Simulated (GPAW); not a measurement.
Computed results, one entry a study.

```
! title: Work function of Y2NS2 MXene monolayer at several levels
! method: GPAW, PAW setups; slab in vacuum (and 2 further levels or steps)
! program: GPAW 26.7.0
! settings of one run: mode pw, cutoff 500 eV, PBE, k mesh (9, 9), fermi-dirac smearing, smearing width 0.05 eV, nbands 160, dipole on, probe 5.8 Å, vac 8 Å
! cost: 9 runs, 15 min in all on 1 thread of AMD EPYC 7R13 (Zen 3), shared host (the runs of this entry)
! notes: The cell holds an odd number of electrons, so without spin polarisation it must come out metallic and without a moment, whatever its true state. The layer’s cell and atoms come from the relaxation; spin-orbit coupling and temperature are left out.
! work function, both faces: 7.21 eV
! dipole along the normal: 2.0e-4 e Å
CELL_PARAMETERS angstrom
3.67592 0.00000 0.00000
-1.83796 3.18344 0.00000
0.00000 0.00000 21.96420
ATOMIC_POSITIONS crystal
S 0.33333 0.66667 0.36423
Y 0.66667 0.33333 0.43623
N 0.00000 0.00000 0.50000
Y 0.33333 0.66667 0.56377
S 0.66667 0.33333 0.63577
```

[Logs are printed without paths, hosts, clocks, repeated set-up lines and the standing remarks that a program may print on its own settings, such as how far it seeks lower states.]

[Hosts, paths, dates, database ids (printed as entryN), source tags and the programs' standing remarks are cut or masked in the printed files.]
